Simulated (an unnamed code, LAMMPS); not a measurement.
# Site preference of a vacancy of C in amorphous Si0.40C0.60 (202 atoms)

At which site of amorphous Si0.40C0.60 (202 atoms) does a vacancy of C cost least, and what about the site decides it?

Calculated with the unnamed code; Kohn-Sham DFT, LDA, PAW (set soft_2), plane waves.

### Step 1. The starting structure

The cell holds 202 atoms: 81 Si and 121 C. Its edges and angles: a = 12.910 Å, b = 12.910 Å, c = 12.910 Å, α = 90.0°, β = 90.0°, γ = 90.0°. 202 atoms (81 Si, 121 C) placed at random at 2.88 g/cm³, melted at 4500 K for 10 ps at fixed volume with the Erhart-Albe potential (Erhart and Albe, Phys. Rev. B 71, 035211 (2005)). Quenched from 4500 K to 700 K at 100 K/ps and fixed volume, held 5 ps, then minimised at fixed cell.

What the set-up can't give: The quench rate of 100 K/ps is many orders above laboratory rates, so the cell is likely richer in defects and strain than a real sample. The starting topology of bonds comes from the classical model, and needn't be the one that DFT or experiment would give. Only the Γ point is sampled, in a cell whose shortest periodic width is 13 Å.

### Step 2. Single point at the start

The forces at the start show how far the geometry lies from a minimum of this functional.

input.yaml

```yaml
crystal:
  lattice:
    - [12.9103, 0.0, 0.0]
    - [0.0, 12.9103, 0.0]
    - [0.0, 0.0, 12.9103]
  atoms:
    - { symbol: Si, position: [0.20006, 0.23198, 0.22021] }
    - { symbol: Si, position: [0.92919, 0.87538, 0.18492] }
    - { symbol: Si, position: [0.60734, 0.51675, 0.28989] }
    - { symbol: Si, position: [0.58834, 0.83175, 0.91888] }
    - { symbol: Si, position: [0.30576, 0.21157, 0.9869] }
    - { symbol: Si, position: [0.5668, 0.56344, 0.96047] }
    - { symbol: Si, position: [0.03474, 0.47972, 0.62998] }
    - { symbol: Si, position: [0.38915, 0.81564, 0.05268] }
    - { symbol: Si, position: [0.53731, 0.73855, 0.37155] }
    - { symbol: Si, position: [0.60251, 0.87468, 0.60118] }
    - { symbol: Si, position: [0.39132, 0.8734, 0.23325] }
    - { symbol: Si, position: [0.34064, 0.0356, 0.28225] }
    - { symbol: Si, position: [0.0826, 0.72728, 0.01656] }
    - { symbol: Si, position: [0.85273, 0.24678, 0.84477] }
    - { symbol: Si, position: [0.03856, 0.25757, 0.05826] }
    - { symbol: Si, position: [0.6888, 0.08518, 0.6235] }
    - { symbol: Si, position: [0.45472, 0.03905, 0.01939] }
    - { symbol: Si, position: [0.86066, 0.18227, 0.50715] }
    - { symbol: Si, position: [0.40452, 0.79176, 0.48973] }
    - { symbol: Si, position: [0.74373, 0.57712, 0.93785] }
    - { symbol: Si, position: [0.40721, 0.42745, 0.17786] }
    - { symbol: Si, position: [0.45396, 0.43965, 0.4414] }
    - { symbol: Si, position: [0.66887, 0.37895, 0.07934] }
    - { symbol: Si, position: [0.18299, 0.59099, 0.84521] }
    - { symbol: Si, position: [0.94138, 0.69555, 0.60506] }
    - { symbol: Si, position: [0.49206, 0.0461, 0.73446] }
    - { symbol: Si, position: [0.1684, 0.71384, 0.61901] }
    - { symbol: Si, position: [0.4554, 0.41588, 0.95177] }
    - { symbol: Si, position: [0.12208, 0.49593, 0.38194] }
    - { symbol: Si, position: [0.01191, 0.66184, 0.17868] }
    - { symbol: Si, position: [0.2618, 0.58208, 0.45714] }
    - { symbol: Si, position: [0.09448, 0.11631, 0.31508] }
    [... 164 atom lines left out ...]
    - { symbol: C, position: [0.12326, 0.85065, 0.2721] }
    - { symbol: C, position: [0.12188, 0.94306, 0.63972] }
    - { symbol: C, position: [0.78456, 0.15837, 0.05124] }
    - { symbol: C, position: [0.26971, 0.25512, 0.70894] }
    - { symbol: C, position: [0.63234, 0.23448, 0.77889] }
    - { symbol: C, position: [0.38801, 0.36721, 0.54432] }
kpoints:
  mp_grid: { grid: [1, 1, 1] }
hamiltonian:
  xc: lda
scf:
  occupations: { method: fermi_dirac, width: 0.05 }
output:
  forces: true
```

Run with:

```bash
dft run input.yaml --threads 4 --pin off --max-ram 8192MiB --backend cpu --events-out ev --progress --plain --runs-dir out
```

Numbers of over 12 decimals in the logs are rounded to 6 here.

The program printed:

```text
[...]
Pseudopotentials: kind: paw
Pseudopotential: Si, paw, valence charge 4, recommended cutoff 420 eV (normal), Si.paw
Pseudopotential: C, paw, valence charge 4, recommended cutoff 420 eV (normal), C.paw
[... 3 lines on functional and potentials left out ...]
Crystal: 202 atoms, lattice volume = 2151.835 Å³
Basis set: ecut = 420 eV, 42115 PW (Γ)
Bands: 606, of which v1, the nominal top of the filled ones, is band 404 counted from 1 (403 counted from 0)
Symmetry: 1 space group operations
Space group: P1 (ITA 1), of the structure as read, at distance tolerance 1.3e-4 Å
k-points: 1
[... 7 lines on functional and potentials left out ...]
Initial density: superposition of atomic densities (neutral atoms: chi_scale 0, normalization atom), corrected by the library's trained network
Initial wavefunctions: pseudopotential atomic-orbital guess
[...]
SCF iter   1: F=—  HF=-78570.991170 eV  |F-HF|=—  |Δ(HF+E_count)|=         —  Δρ=1.11e-2  dr2=5.48e0  ethr=1.77e-3  ⟨swp⟩=5.0  Hψ=2561  notcnv=0  defer=152
preconditioner: auto → Kerker (q_TF=auto, 2.317 Å⁻¹)  [metal: Δε(μ)=0.008 eV  Ē_g=11.041 eV  σ=0.050 eV  W_gap=0.04  n_scr=460 (ndim 8)  ℏωp=22.8 eV  f_vac=0.000  D(μ)=56.11/eV (n_scr^D=364)]
[...]
SCF iter   9: F=—  HF=-78570.098489 eV  |F-HF|=—  |Δ(HF+E_count)|=   1.47e-7  Δρ=1.57e-6  dr2=1.39e-7  ethr=2.01e-10  ⟨swp⟩=2.0  Hψ=602  notcnv=0  defer=164
SCF iter  10: F=-78570.098489 eV  HF=-78570.098489 eV  |F-HF|=1.28e-8  |Δ(HF+E_count)|=   1.93e-8  Δρ=5.62e-7  dr2=1.73e-8  ethr=1.24e-11  ⟨swp⟩=4.0  Hψ=1513  notcnv=0
SCF 1 converged in 10 iterations: F = -78570.098489 eV  dr2 = 1.73e-8
[...]
SCF converged after 10 iterations
Free energy (F): -78570.098489 eV
Harris-Foulkes:  -78570.098489 eV  (|F-HF|=1.28e-8)
Internal energy: -78569.619771 eV  (E = F + TS)
E sigma→0 (E₀):  -78569.859130 eV
Entropy (-TS):   -0.478718 eV (-2.370 meV/atom)
Fermi energy:    9.159889 eV
--- Per-component energies (eV) ---
[...]
Σ components = -78570.098489   (vs F -78570.098489, Δ=0.00e0)
--- Forces (eV/Å), atoms counted from 1 ---
  atom   1  Si    -0.52321494    -0.27153117     0.49700307
  atom   2  Si     0.27227856    -0.09020292    -0.10446866
  atom   3  Si     0.48532120     0.72395778     0.81869710
  atom   4  Si     0.40167394     0.28277555    -0.05368172
[...]
atom 202  C      0.55412725    -0.07772248    -0.93693212
  max |Σ_I F_I| component: 4.94e-5 eV/Å
```

Wall time 35 s (4 threads of Arm Neoverse V2, shared host); peak memory 3.1 GiB; 2.3 min of CPU time.

The r.m.s. force at the start is 0.81 eV/Å.

### Step 3. Relaxation

With the cell held, the atoms are moved downhill towards a nearby minimum.

input.yaml

```yaml
crystal:
  lattice:
    - [12.9103, 0.0, 0.0]
    - [0.0, 12.9103, 0.0]
    - [0.0, 0.0, 12.9103]
  atoms:
    [... the 202 atom lines of step 2 ...]
kpoints:
  mp_grid: { grid: [1, 1, 1] }
hamiltonian:
  xc: lda
scf:
  occupations: { method: fermi_dirac, width: 0.05 }
output:
  forces: true
relax:
  f_tol: 0.05
  max_steps: 120
```

The program printed:

```text
[...]
Crystal: 202 atoms, lattice volume = 2151.835 Å³
Basis set: ecut = 420 eV, 42115 PW (Γ)
Bands: 606, of which v1, the nominal top of the filled ones, is band 404 counted from 1 (403 counted from 0)
Symmetry: 1 space group operations
[...]
k-points: 1
[...]
SCF iter   1: F=—  HF=-78570.991168 eV  |F-HF|=—  |Δ(HF+E_count)|=         —  Δρ=1.11e-2  dr2=5.48e0  ethr=1.77e-3  ⟨swp⟩=5.0  Hψ=2561  notcnv=0  defer=152
[...]
SCF iter   6: F=—  HF=-78570.098507 eV  |F-HF|=—  |Δ(HF+E_count)|=   1.49e-4  Δρ=3.87e-5  dr2=1.27e-4  ethr=1.99e-7  ⟨swp⟩=3.0  Hψ=920  notcnv=0  defer=164
SCF iter   7: F=-78570.098476 eV  HF=-78570.098491 eV  |F-HF|=1.53e-5  |Δ(HF+E_count)|=   1.51e-5  Δρ=1.27e-5  dr2=1.80e-5  ethr=7.74e-9  ⟨swp⟩=2.0  Hψ=1457  notcnv=0
SCF 1 converged in 7 iterations: F = -78570.098476 eV  dr2 = 1.80e-5
[...]
relax step   1: F+E_penalty+E_count = -78570.09847616 eV  Δ(F+E_penalty+E_count) = +0.000e0 eV  max|allowed force component| = 3.078e0 eV/Å  Δτ_max = 0.0000 Å  (7 SCF iters, dr2 threshold 6.25e-5 eV, accepted)
[...]
relax step   2: F+E_penalty+E_count = -78579.24080028 eV  Δ(F+E_penalty+E_count) = -9.142e0 eV  max|allowed force component| = 1.952e0 eV/Å  Δτ_max = 0.1996 Å  (7 SCF iters, dr2 threshold 1.00e-4 eV, accepted)
[...]
relax step   3: F+E_penalty+E_count = -78583.80271032 eV  Δ(F+E_penalty+E_count) = -4.562e0 eV  max|allowed force component| = 1.245e0 eV/Å  Δτ_max = 0.1959 Å  (7 SCF iters, dr2 threshold 1.00e-4 eV, accepted)
relax step   4: F+E_penalty+E_count = -78586.28720329 eV  Δ(F+E_penalty+E_count) = -2.484e0 eV  max|allowed force component| = 1.164e0 eV/Å  Δτ_max = 0.1988 Å  (6 SCF iters, dr2 threshold 1.00e-4 eV, accepted)
relax step   5: F+E_penalty+E_count = -78587.82853245 eV  Δ(F+E_penalty+E_count) = -1.541e0 eV  max|allowed force component| = 8.580e-1 eV/Å  Δτ_max = 0.1960 Å  (6 SCF iters, dr2 threshold 1.00e-4 eV, accepted)
relax step   6: F+E_penalty+E_count = -78588.75325848 eV  Δ(F+E_penalty+E_count) = -9.247e-1 eV  max|allowed force component| = 2.154e0 eV/Å  Δτ_max = 0.1973 Å  (7 SCF iters, dr2 threshold 1.00e-4 eV, accepted)
relax step   7: F+E_penalty+E_count = -78589.44578906 eV  Δ(F+E_penalty+E_count) = -6.925e-1 eV  max|allowed force component| = 8.586e-1 eV/Å  Δτ_max = 0.1065 Å  (6 SCF iters, dr2 threshold 1.00e-4 eV, accepted)
relax step   8: F+E_penalty+E_count = -78589.93842412 eV  Δ(F+E_penalty+E_count) = -4.926e-1 eV  max|allowed force component| = 1.369e0 eV/Å  Δτ_max = 0.1946 Å  (7 SCF iters, dr2 threshold 1.00e-4 eV, accepted)
relax step   9: F+E_penalty+E_count = -78590.46328602 eV  Δ(F+E_penalty+E_count) = -5.249e-1 eV  max|allowed force component| = 1.130e0 eV/Å  Δτ_max = 0.1949 Å  (6 SCF iters, dr2 threshold 1.00e-4 eV, accepted)
relax step  10: F+E_penalty+E_count = -78590.95077147 eV  Δ(F+E_penalty+E_count) = -4.875e-1 eV  max|allowed force component| = 6.364e-1 eV/Å  Δτ_max = 0.1948 Å  (6 SCF iters, dr2 threshold 1.00e-4 eV, accepted)
relax step  11: F+E_penalty+E_count = -78591.32548638 eV  Δ(F+E_penalty+E_count) = -3.747e-1 eV  max|allowed force component| = 1.971e0 eV/Å  Δτ_max = 0.1949 Å  (6 SCF iters, dr2 threshold 1.00e-4 eV, accepted)
relax step  12: F+E_penalty+E_count = -78591.60941875 eV  Δ(F+E_penalty+E_count) = -2.839e-1 eV  max|allowed force component| = 1.502e0 eV/Å  Δτ_max = 0.1193 Å  (6 SCF iters, dr2 threshold 1.00e-4 eV, accepted)
relax step  13: F+E_penalty+E_count = -78591.88613118 eV  Δ(F+E_penalty+E_count) = -2.767e-1 eV  max|allowed force component| = 6.868e-1 eV/Å  Δτ_max = 0.1866 Å  (7 SCF iters, dr2 threshold 1.00e-4 eV, accepted)
relax step  14: F+E_penalty+E_count = -78592.11889893 eV  Δ(F+E_penalty+E_count) = -2.328e-1 eV  max|allowed force component| = 4.012e-1 eV/Å  Δτ_max = 0.1036 Å  (6 SCF iters, dr2 threshold 9.86e-5 eV, accepted)
relax step  15: F+E_penalty+E_count = -78592.26812599 eV  Δ(F+E_penalty+E_count) = -1.492e-1 eV  max|allowed force component| = 5.973e-1 eV/Å  Δτ_max = 0.0942 Å  (6 SCF iters, dr2 threshold 3.37e-5 eV, accepted)
relax step  16: F+E_penalty+E_count = -78592.34815874 eV  Δ(F+E_penalty+E_count) = -8.003e-2 eV  max|allowed force component| = 2.760e-1 eV/Å  Δτ_max = 0.0526 Å  (6 SCF iters, dr2 threshold 1.00e-4 eV, accepted)
relax step  17: F+E_penalty+E_count = -78592.42754635 eV  Δ(F+E_penalty+E_count) = -7.939e-2 eV  max|allowed force component| = 3.788e-1 eV/Å  Δτ_max = 0.0599 Å  (6 SCF iters, dr2 threshold 1.63e-5 eV, accepted)
relax step  18: F+E_penalty+E_count = -78592.61541884 eV  Δ(F+E_penalty+E_count) = -1.879e-1 eV  max|allowed force component| = 9.531e-1 eV/Å  Δτ_max = 0.1949 Å  (7 SCF iters, dr2 threshold 3.06e-5 eV, accepted)
relax step  19: F+E_penalty+E_count = -78592.78779081 eV  Δ(F+E_penalty+E_count) = -1.724e-1 eV  max|allowed force component| = 1.014e0 eV/Å  Δτ_max = 0.1948 Å  (6 SCF iters, dr2 threshold 1.00e-4 eV, accepted)
relax step  20: F+E_penalty+E_count = -78592.98714141 eV  Δ(F+E_penalty+E_count) = -1.994e-1 eV  max|allowed force component| = 5.205e-1 eV/Å  Δτ_max = 0.0656 Å  (6 SCF iters, dr2 threshold 1.00e-4 eV, accepted)
relax step  21: F+E_penalty+E_count = -78593.07724684 eV  Δ(F+E_penalty+E_count) = -9.011e-2 eV  max|allowed force component| = 2.454e-1 eV/Å  Δτ_max = 0.0384 Å  (6 SCF iters, dr2 threshold 7.14e-5 eV, accepted)
relax step  22: F+E_penalty+E_count = -78593.12756966 eV  Δ(F+E_penalty+E_count) = -5.032e-2 eV  max|allowed force component| = 3.614e-1 eV/Å  Δτ_max = 0.0581 Å  (6 SCF iters, dr2 threshold 1.34e-5 eV, accepted)
relax step  23: F+E_penalty+E_count = -78593.18077751 eV  Δ(F+E_penalty+E_count) = -5.321e-2 eV  max|allowed force component| = 3.552e-1 eV/Å  Δτ_max = 0.0913 Å  (6 SCF iters, dr2 threshold 2.90e-5 eV, accepted)
relax step  24: F+E_penalty+E_count = -78593.23587427 eV  Δ(F+E_penalty+E_count) = -5.510e-2 eV  max|allowed force component| = 4.600e-1 eV/Å  Δτ_max = 0.1283 Å  (6 SCF iters, dr2 threshold 1.00e-4 eV, accepted)
[...]
relax step  28: F+E_penalty+E_count = -78593.50051688 eV  Δ(F+E_penalty+E_count) = +2.009e-1 eV  max|allowed force component| = 9.365e-1 eV/Å  Δτ_max = 0.1968 Å  (6 SCF iters, dr2 threshold 1.00e-4 eV, rejected (line search))
relax step  29: F+E_penalty+E_count = -78593.82997846 eV  Δ(F+E_penalty+E_count) = -1.286e-1 eV  max|allowed force component| = 5.220e-1 eV/Å  Δτ_max = 0.0958 Å  (8 SCF iters, accepted)
[...]
relax step  34: F+E_penalty+E_count = -78594.91275769 eV  Δ(F+E_penalty+E_count) = -1.514e-1 eV  max|allowed force component| = 3.374e-1 eV/Å  Δτ_max = 0.0932 Å  (6 SCF iters, dr2 threshold 1.00e-4 eV, accepted)
relax step  35: F+E_penalty+E_count = -78594.99712717 eV  Δ(F+E_penalty+E_count) = -8.437e-2 eV  max|allowed force component| = 3.960e-1 eV/Å  Δτ_max = 0.1301 Å  (6 SCF iters, dr2 threshold 8.70e-6 eV, accepted)
relax step  36: F+E_penalty+E_count = -78595.04831360 eV  Δ(F+E_penalty+E_count) = -5.119e-2 eV  max|allowed force component| = 3.278e-1 eV/Å  Δτ_max = 0.1006 Å  (6 SCF iters, dr2 threshold 1.20e-5 eV, accepted)
relax step  37: F+E_penalty+E_count = -78595.08555500 eV  Δ(F+E_penalty+E_count) = -3.724e-2 eV  max|allowed force component| = 3.097e-1 eV/Å  Δτ_max = 0.0456 Å  (6 SCF iters, dr2 threshold 7.36e-5 eV, accepted)
relax step  38: F+E_penalty+E_count = -78595.12739977 eV  Δ(F+E_penalty+E_count) = -4.184e-2 eV  max|allowed force component| = 3.005e-1 eV/Å  Δτ_max = 0.0890 Å  (6 SCF iters, dr2 threshold 6.57e-5 eV, accepted)
relax step  39: F+E_penalty+E_count = -78595.15072131 eV  Δ(F+E_penalty+E_count) = -2.332e-2 eV  max|allowed force component| = 2.400e-1 eV/Å  Δτ_max = 0.0557 Å  (6 SCF iters, dr2 threshold 8.06e-5 eV, accepted)
relax step  40: F+E_penalty+E_count = -78595.16879746 eV  Δ(F+E_penalty+E_count) = -1.808e-2 eV  max|allowed force component| = 1.222e-1 eV/Å  Δτ_max = 0.0343 Å  (6 SCF iters, dr2 threshold 3.68e-5 eV, accepted)
relax step  41: F+E_penalty+E_count = -78595.17368830 eV  Δ(F+E_penalty+E_count) = -4.891e-3 eV  max|allowed force component| = 9.480e-2 eV/Å  Δτ_max = 0.0281 Å  (6 SCF iters, dr2 threshold 3.87e-6 eV, accepted)
relax step  42: F+E_penalty+E_count = -78595.17604357 eV  Δ(F+E_penalty+E_count) = -2.355e-3 eV  max|allowed force component| = 6.324e-2 eV/Å  Δτ_max = 0.0129 Å  (7 SCF iters, accepted)
[...]
relax step  43: F+E_penalty+E_count = -78595.17723555 eV  Δ(F+E_penalty+E_count) = -1.192e-3 eV  max|allowed force component| = 2.951e-2 eV/Å  Δτ_max = 0.0050 Å  (7 SCF iters, accepted)
SCF converged after 7 iterations
Free energy (F): -78595.177236 eV
[...]
Internal energy: -78595.000618 eV  (E = F + TS)
E sigma→0 (E₀):  -78595.088927 eV
Entropy (-TS):   -0.176618 eV (-0.874 meV/atom)
Fermi energy:    9.174456 eV
[...]
Σ components = -78595.177236   (vs F -78595.177236, Δ=0.00e0)
--- Forces (eV/Å), atoms counted from 1 ---
  atom   1  Si     0.00348030     0.00217607    -0.00368829
  atom   2  Si     0.00457020    -0.00755528    -0.00834931
  atom   3  Si    -0.00635945    -0.02269068    -0.01647853
  atom   4  Si     0.00319427     0.00584801     0.00298090
[...]
atom 202  C      0.00090268    -0.00706554     0.00969062
  max |Σ_I F_I| component: 4.65e-5 eV/Å
--- Relaxed structure (43 steps of the walk, 42 accepted, 0 SCFs on fresh bases) ---
  F+E_penalty+E_count = -78595.17723555 eV   max|allowed force component| = 2.951e-2 eV/Å
  atoms:
    - { symbol: Si, position: [0.204866, 0.224642, 0.224696] }
    - { symbol: Si, position: [0.949658, 0.882672, 0.182346] }
    - { symbol: Si, position: [0.616701, 0.494998, 0.283340] }
    - { symbol: Si, position: [0.590152, 0.851662, 0.905804] }
[...]
- { symbol: C, position: [0.415471, 0.353373, 0.578839] }
```

Wall time 18 min (4 threads); peak memory 3.1 GiB.

The relaxation converged after 43 steps, 25.1 eV below its start, with a largest force component of 0.030 eV/Å.

(Part 1 of 2 ends here.)

[Logs are printed without paths, hosts, clocks, repeated set-up lines and the standing remarks that a program may print on its own settings, such as how far it seeks lower states.]

[Hosts, paths, dates, database ids (printed as entryN), source tags and the programs' standing remarks are cut or masked in the printed files.]
